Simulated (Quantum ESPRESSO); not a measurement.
## KCrF3: parallel and opposed starts

Aim: find out which collinear order of KCrF3 costs least.

Method: PBEsol with U = 3.5 eV on Cr d (ortho-atomic projectors); plane waves with GBRV 1.5 PBEsol potentials, no spin-orbit coupling, in Quantum ESPRESSO 7.5.

**1. Set-up**

Symmetry: C2/m, No. 12, monoclinic system. Conventional cell: a = 7.977 Å, b = 8.575 Å, c = 5.826 Å, α = 90.00°, β = 133.11°, γ = 90.00°. K has 12 F at 2.79 to 3.21 Å nearest. Cr has 6 F at 1.98 to 2.31 Å nearest. Cr has 6 F at 1.98 to 2.30 Å nearest. Nearest to F lie 2 Cr at 1.98 to 2.30 Å and 4 K at 2.79 to 3.09 Å. F has 2 Cr at 1.98 to 2.31 Å and 4 K at 2.92 Å nearest. Nearest to F lie 2 Cr at 2.00 to 2.02 Å and 4 K at 2.84 to 3.21 Å. Farther neighbours and most contacts between anions are not listed.

As a file:

```cif
data_structure
_symmetry_space_group_name_H-M 'C2/m'
_symmetry_Int_Tables_number 12
_cell_length_a 7.9765
_cell_length_b 8.5755
_cell_length_c 5.8264
_cell_angle_alpha 90.000
_cell_angle_beta 133.111
_cell_angle_gamma 90.000
_cell_volume 290.95
loop_
_atom_site_label
_atom_site_type_symbol
_atom_site_symmetry_multiplicity
_atom_site_Wyckoff_symbol
_atom_site_fract_x
_atom_site_fract_y
_atom_site_fract_z
_atom_site_occupancy
K1 K 4 g 0.00000 0.74840 0.00000 1
Cr1 Cr 2 c 0.00000 0.00000 0.50000 1
Cr2 Cr 2 d 0.50000 0.00000 0.50000 1
F1 F 4 i 0.79800 0.00000 0.03700 1
F2 F 4 h 0.50000 0.76950 0.50000 1
F3 F 4 i 0.28000 0.00000 0.55800 1
```

The cell comes from the Crystallography Open Database.

**2. Start 1: ferro ++**

The signs are those of the starting moments on the seeded atoms, the atoms that are given a moment.

Input file pw.in:

```
&CONTROL
  calculation = 'scf'
  prefix = 'pwscf'
  outdir = './tmp'
  pseudo_dir = './pseudo'
  disk_io = 'nowf'
/
&SYSTEM
  ibrav = 0
  nat = 10
  ntyp = 3
  ecutwfc = 40
  ecutrho = 280
  nbnd = 61
  occupations = 'smearing'
  smearing = 'fd'
  degauss = 0.00367493
  nspin = 2
  starting_magnetization(1) = 0
  starting_magnetization(2) = 0.2143
  starting_magnetization(3) = 0
/
&ELECTRONS
  conv_thr = 2d-08
  electron_maxstep = 150
  mixing_beta = 0.3
/
ATOMIC_SPECIES
K      39.0983 k_pbesol_v1.4.uspp.F.UPF
Cr     51.9961 cr_pbesol_v1.5.uspp.F.UPF
F      18.9984 f_pbesol_v1.4.uspp.F.UPF
CELL_PARAMETERS angstrom
   3.9882640563   -4.2877350000    0.0000000000
   3.9882640563    4.2877350000    0.0000000000
  -3.9818678579    0.0000000000    4.2534572266
ATOMIC_POSITIONS crystal
K       0.2516000000    0.7484000000    0.0000000000
K       0.7484000000    0.2516000000    0.0000000000
Cr      0.0000000000    0.0000000000    0.5000000000
Cr      0.5000000000    0.5000000000    0.5000000000
F       0.7980000000    0.7980000000    0.0370000000
F       0.2020000000    0.2020000000    0.9630000000
F       0.7305000000    0.2695000000    0.5000000000
F       0.2695000000    0.7305000000    0.5000000000
F       0.2800000000    0.2800000000    0.5580000000
F       0.7200000000    0.7200000000    0.4420000000
K_POINTS automatic
6 6 6 0 0 0
HUBBARD {ortho-atomic}
U Cr-3d 3.5000
```

Started as:

```sh
> OMP_NUM_THREADS=1 mpirun -n 4 pw.x -nk 4 -in pw.in > pw.out
```

The log of the run:

```text
Program PWSCF v.7.5 starts

     Message from routine setup:
     using ibrav=0 with symmetry is DISCOURAGED, use correct ibrav instead

     K-points division:     npool     =       4
     Subspace diagonalization in iterative solution of the eigenvalue problem:

     G-vector sticks info
     --------------------
     sticks:   dense  smooth     PW     G-vecs:    dense   smooth      PW
     Sum        2727    1559    507                77649    33571    6225

     Using Slab Decomposition

     bravais-lattice index     =            0
     lattice parameter (alat)  =      11.0659  a.u.
     unit-cell volume          =     981.7039 (a.u.)^3
     number of atoms/cell      =           10
     number of atomic types    =            3
     number of electrons       =        88.00
     number of Kohn-Sham states=           61
     kinetic-energy cutoff     =      40.0000  Ry
     charge density cutoff     =     280.0000  Ry
     scf convergence threshold =      2.0E-08
     mixing beta               =       0.3000
     number of iterations used =            8  plain     mixing
     Exchange-correlation= SLA  PW   PSX  PSC
                           (   1   4  10   8   0   0   0)
     Hubbard projectors: ortho-atomic
     Hubbard parameters of DFT+U (Dudarev formulation) in eV:
     U(Cr-3d) =  3.5000

     Internal variables: lda_plus_u =T, lda_plus_u_kind = 0

     Internal variables: orbital_resolved =F, hub_pot_fix =F, apply_U = F

     celldm(1)=  11.065943  celldm(2)=   0.000000  celldm(3)=   0.000000
     celldm(4)=   0.000000  celldm(5)=   0.000000  celldm(6)=   0.000000

     crystal axes: (cart. coord. in units of alat)
               a(1) = (   0.681074  -0.732215   0.000000 )
               a(2) = (   0.681074   0.732215   0.000000 )
               a(3) = (  -0.679982   0.000000   0.726361 )

     reciprocal axes: (cart. coord. in units 2 pi/alat)
               b(1) = (  0.734135 -0.682860  0.687259 )
               b(2) = (  0.734135  0.682860  0.687259 )
               b(3) = ( -0.000000  0.000000  1.376726 )

     PseudoPot. # 1 for K  read from file:
     k_pbesol_v1.4.uspp.F.UPF
     Pseudo is Ultrasoft + core correction, Zval =  9.0
     Generated by new atomic code, or converted to UPF format
     Using radial grid of  841 points,  6 beta functions with:
                l(1) =   0
                l(2) =   0
                l(3) =   1
                l(4) =   1
                l(5) =   2
                l(6) =   2
     Q(r) pseudized with  6 coefficients,  rinner =    1.500   1.500   1.500
                                                       1.500   1.500

     PseudoPot. # 2 for Cr read from file:
     cr_pbesol_v1.5.uspp.F.UPF
     Pseudo is Ultrasoft + core correction, Zval = 14.0
     Generated by new atomic code, or converted to UPF format
     Using radial grid of  857 points,  6 beta functions with:
                l(1) =   0
                l(2) =   0
                l(3) =   1
                l(4) =   1
                l(5) =   2
                l(6) =   2
     Q(r) pseudized with  8 coefficients,  rinner =    0.950   0.950   0.950
                                                       0.950   0.950

     PseudoPot. # 3 for F  read from file:
     f_pbesol_v1.4.uspp.F.UPF
     Pseudo is Ultrasoft, Zval =  7.0
     Generated by new atomic code, or converted to UPF format
     Using radial grid of  799 points,  4 beta functions with:
                l(1) =   0
                l(2) =   0
                l(3) =   1
                l(4) =   1
     Q(r) pseudized with  8 coefficients,  rinner =    0.950   0.950   0.950

     atomic species   valence    mass     pseudopotential
     K                 9.00    39.09830     K ( 1.00)
     Cr               14.00    51.99610     Cr( 1.00)
     F                 7.00    18.99840     F ( 1.00)

     Starting magnetic structure
     atomic species   magnetization
     K               0.000
     Cr              0.214
     F               0.000

      4 Sym. Ops., with inversion, found

   Cartesian axes

     site n.     atom                  positions (alat units)
         1        K      tau(   1) = (   0.6810740   0.3637642   0.0000000  )
         2        K      tau(   2) = (   0.6810740  -0.3637642   0.0000000  )
         3        Cr     tau(   3) = (  -0.3399909   0.0000000   0.3631805  )
         4        Cr     tau(   4) = (   0.3410832   0.0000000   0.3631805  )
         5        F      tau(   5) = (   1.0618348  -0.0000000   0.0268754  )
         6        F      tau(   6) = (  -0.3796685   0.0000000   0.6994856  )
         7        F      tau(   7) = (   0.3410832  -0.3375509   0.3631805  )
         8        F      tau(   8) = (   0.3410832   0.3375509   0.3631805  )
         9        F      tau(   9) = (   0.0019716   0.0000000   0.4053094  )
        10        F      tau(  10) = (   0.6801947   0.0000000   0.3210515  )

     number of k points=    68  Fermi-Dirac smearing, width (Ry)=  0.0037
                       cart. coord. in units 2pi/alat
        k(    1) = (   0.0000000   0.0000000   0.0000000), wk =   0.0046296
        k(    2) = (   0.0000000   0.0000000   0.2294543), wk =   0.0092593
        k(    3) = (   0.0000000   0.0000000   0.4589087), wk =   0.0092593
        k(    4) = (   0.0000000   0.0000000  -0.6883630), wk =   0.0046296
        k(    5) = (   0.1223558   0.1138100   0.1145432), wk =   0.0185185
        [... 63 further k-points ...]

     Dense  grid:    77649 G-vectors     FFT dimensions: (  60,  60,  60)

     Smooth grid:    33571 G-vectors     FFT dimensions: (  45,  45,  45)

     Check: negative core charge=   -0.000004
     Generating pointlists ...
     new r_m :   0.1964 (alat units)  2.1732 (a.u.) for type    1
     new r_m :   0.1392 (alat units)  1.5408 (a.u.) for type    2
     new r_m :   0.1392 (alat units)  1.5408 (a.u.) for type    3

     Initial potential from superposition of free atoms

     starting charge      84.9926, renormalised to      88.0000

     negative rho (up, down):  1.660E-03 1.072E-03

     STARTING HUBBARD OCCUPATIONS:

     =================== HUBBARD OCCUPATIONS ===================
     ------------------------ ATOM    3 ------------------------
     Tr[ns(  3)] (up, down, total) =   3.40000  0.00000  3.40000
     Atomic magnetic moment for atom   3 =   3.40000
     [... lines left out ...]
     ------------------------ ATOM    4 ------------------------
     Tr[ns(  4)] (up, down, total) =   3.40000  0.00000  3.40000
     Atomic magnetic moment for atom   4 =   3.40000
     [... lines left out ...]
     Number of occupied Hubbard levels =    6.8000

     Atomic wfc used for Hubbard projectors are orthogonalized

     Starting wfcs are   60 randomized atomic wfcs +    1 random wfcs

     Self-consistent Calculation

     iteration #  1     ecut=    40.00 Ry     beta= 0.30
     Davidson diagonalization with overlap
     ethr =  1.00E-02,  avg # of iterations =  8.0

     =================== HUBBARD OCCUPATIONS ===================
     ------------------------ ATOM    3 ------------------------
     Tr[ns(  3)] (up, down, total) =   4.11028  0.21017  4.32044
     Atomic magnetic moment for atom   3 =   3.90011
     [... lines left out ...]
     ------------------------ ATOM    4 ------------------------
     Tr[ns(  4)] (up, down, total) =   4.07378  0.21694  4.29072
     Atomic magnetic moment for atom   4 =   3.85684
     [... lines left out ...]
     Number of occupied Hubbard levels =    8.6112

     Threshold (ethr) on eigenvalues was too large:
     Diagonalizing with lowered threshold

     Davidson diagonalization with overlap
     ethr =  4.49E-04,  avg # of iterations =  2.2

     negative rho (up, down):  7.732E-04 1.819E-03

     total energy              =    -756.35762127 Ry
     estimated scf accuracy    <       0.41378253 Ry

     total magnetization       =     8.00 Bohr mag/cell
     absolute magnetization    =     8.14 Bohr mag/cell

     iteration #  2     ecut=    40.00 Ry     beta= 0.30
     Davidson diagonalization with overlap
     ethr =  4.70E-04,  avg # of iterations =  2.1

     negative rho (up, down):  0.000E+00 2.654E-03

     total energy              =    -756.39441571 Ry
     estimated scf accuracy    <       0.14579659 Ry

     total magnetization       =     8.00 Bohr mag/cell
     absolute magnetization    =     8.09 Bohr mag/cell

     iteration #  3     ecut=    40.00 Ry     beta= 0.30
     Davidson diagonalization with overlap
     ethr =  1.66E-04,  avg # of iterations =  8.6

     negative rho (up, down):  0.000E+00 5.551E-03

     total energy              =    -756.41560681 Ry
     estimated scf accuracy    <       0.02990603 Ry

     total magnetization       =     8.00 Bohr mag/cell
     absolute magnetization    =     8.11 Bohr mag/cell

     [... further iterations left out ...]

     iteration # 10     ecut=    40.00 Ry     beta= 0.30
     Davidson diagonalization with overlap
     ethr =  5.56E-10,  avg # of iterations =  2.7

     negative rho (up, down):  0.000E+00 9.676E-03

     total energy              =    -756.42121983 Ry
     estimated scf accuracy    <       0.00000025 Ry

     total magnetization       =     8.00 Bohr mag/cell
     absolute magnetization    =     8.12 Bohr mag/cell

     iteration # 11     ecut=    40.00 Ry     beta= 0.30
     Davidson diagonalization with overlap
     ethr =  2.79E-10,  avg # of iterations =  2.4

     negative rho (up, down):  0.000E+00 9.679E-03

     total energy              =    -756.42122040 Ry
     estimated scf accuracy    <       0.00000009 Ry

     total magnetization       =     8.00 Bohr mag/cell
     absolute magnetization    =     8.12 Bohr mag/cell

     iteration # 12     ecut=    40.00 Ry     beta= 0.30
     Davidson diagonalization with overlap
     ethr =  9.92E-11,  avg # of iterations =  3.1

     negative rho (up, down):  0.000E+00 9.682E-03

     total energy              =    -756.42122062 Ry
     estimated scf accuracy    <       0.00000002 Ry

     total magnetization       =     8.00 Bohr mag/cell
     absolute magnetization    =     8.12 Bohr mag/cell

     iteration # 13     ecut=    40.00 Ry     beta= 0.30
     Davidson diagonalization with overlap
     ethr =  2.46E-11,  avg # of iterations =  3.9

     negative rho (up, down):  0.000E+00 9.682E-03

     Magnetic moment per site  (integrated on atomic sphere of radius R)
     atom   1 (R=0.196)  charge=  7.5583  magn=  0.0018
     atom   2 (R=0.196)  charge=  7.5583  magn=  0.0018
     atom   3 (R=0.139)  charge= 11.0061  magn=  3.1100
     atom   4 (R=0.139)  charge= 11.0099  magn=  3.1053
     atom   5 (R=0.139)  charge=  6.4592  magn=  0.0238
     atom   6 (R=0.139)  charge=  6.4592  magn=  0.0238
     atom   7 (R=0.139)  charge=  6.4588  magn=  0.0241
     atom   8 (R=0.139)  charge=  6.4588  magn=  0.0241
     atom   9 (R=0.139)  charge=  6.4809  magn=  0.0131
     atom  10 (R=0.139)  charge=  6.4809  magn=  0.0131

     End of self-consistent calculation

     =================== HUBBARD OCCUPATIONS ===================
     ------------------------ ATOM    3 ------------------------
     Tr[ns(  3)] (up, down, total) =   4.10720  0.22167  4.32887
     Atomic magnetic moment for atom   3 =   3.88553
     [... lines left out ...]
     ------------------------ ATOM    4 ------------------------
     Tr[ns(  4)] (up, down, total) =   4.10378  0.22745  4.33123
     Atomic magnetic moment for atom   4 =   3.87632
     [... lines left out ...]
     Number of occupied Hubbard levels =    8.6601

     Number of k-points >= 100: set verbosity='high' to print the bands.

     the Fermi energy is     7.8449 ev

!    total energy              =    -756.42122079 Ry
     estimated scf accuracy    <          2.2E-09 Ry
     smearing contrib. (-TS)   =      -0.00000000 Ry
     internal energy E=F+TS    =    -756.42122079 Ry

     The total energy is F=E-TS. E is the sum of the following terms:
     one-electron contribution =    -419.78402528 Ry
     hartree contribution      =     249.84876458 Ry
     xc contribution           =    -118.36681078 Ry
     ewald contribution        =    -468.22469093 Ry
     Hubbard energy            =       0.10554163 Ry

     total magnetization       =     8.00 Bohr mag/cell
     absolute magnetization    =     8.12 Bohr mag/cell

     convergence has been achieved in  13 iterations

=------------------------------------------------------------------------------=
   JOB DONE.
=------------------------------------------------------------------------------=
```

Elapsed: 3.3 min, on 4 MPI ranks of Intel Xeon Platinum 8488C (Sapphire Rapids), shared host; peak memory 1.3 GiB; 13 min of CPU time.

Spin moment in the atom's sphere by atom:

| atom | spin moment in the atom's sphere (μB) |
| --- | --- |
| K1 | 0.00 |
| K2 | 0.00 |
| Cr3 | 3.11 |
| Cr4 | 3.11 |
| F5 | 0.02 |
| F6 | 0.02 |
| F7 | 0.02 |
| F8 | 0.02 |
| F9 | 0.01 |
| F10 | 0.01 |

Numbers from this step:

* smearing term TS: 3.77e-10 eV
* magnetization: 8 μB
* absolute magnetization: 8.123 μB
* final state: ferromagnetic

Spin density in the bc plane of the conventional cell at fractional x = 0.000, with atoms of K and Cr and F within 0.2 Å of it.

Ten even steps from '0' (-0.1 e/Å³) to '9' (4.4 e/Å³), each cell a mean:
```
000000000000000000000000
000000000000000000000000
000000000000000000000000
000000000000000000000000
000000000000000000000000
100000000000000000000000
520000000014420000000014
951000000016820000000029
841000000016830000000027
210000000002210000000002
000000000000000000000000
000000000000000000000000
000000000000000000000000
000000000000000000000000
000000000000000000000000
000000000000000000000000
```
Columns run along b (8.6 Å), rows up along c (5.8 Å), edges of the conventional cell, whose origin can differ from the input's. Atoms in or near the plane, at fractional coordinates: K at (0.75, 0.00), K at (0.25, 0.00), Cr at (0.00, 0.50), Cr at (0.50, 0.50), F at (0.27, 0.50), F at (0.73, 0.50).

Valence density in the bc plane of the conventional cell at fractional x = 0.000, with atoms of K and Cr and F within 0.2 Å of it. It is the smooth field of the valence electrons, not physical close to the nuclei.

Values in e/Å³, 9 rows by 16 columns, each cell a mean:
```
 0  0  1  3  3  1  0  0  0  0  1  3  3  1  0  0
 0  0  0  0  0  0  0  0  0  0  0  0  0  0  0  0
 0  0  0  0  0  0  0  0  0  0  0  0  0  0  0  0
 5  1  0  1  3  1  0  4  5  1  1  3  2  0  0  4
11  2  0  3 11  3  1 10 11  2  1  9  6  1  1 10
 2  0  0  1  1  1  0  2  2  0  0  1  1  0  0  2
 0  0  0  0  0  0  0  0  0  0  0  0  0  0  0  0
 0  0  0  1  1  0  0  0  0  0  0  1  1  0  0  0
 0  0  1  3  3  2  0  0  0  0  1  3  3  1  0  0
```
Columns run along b (8.6 Å), rows up along c (5.8 Å), edges of the conventional cell, whose origin can differ from the input's. Atoms in or near the plane, at fractional coordinates: K at (0.75, 0.00), K at (0.25, 0.00), Cr at (0.00, 0.50), Cr at (0.50, 0.50), F at (0.27, 0.50), F at (0.73, 0.50).

(Part 1 of 3 ends here.)

[Logs and program files are shortened in this print: banners, set-up blocks, solver, clock and traceback lines can be left out without a mark of their own.]

[Logs are printed without paths, hosts, clocks, repeated set-up lines and the standing remarks that a program may print on its own settings, such as how far it seeks lower states.]

[Hosts, paths, dates, database ids (printed as entryN), source tags and the programs' standing remarks are cut or masked in the printed files.]

[Where a cell is said to come from a database of computed structures, the database is the Materials Project.]
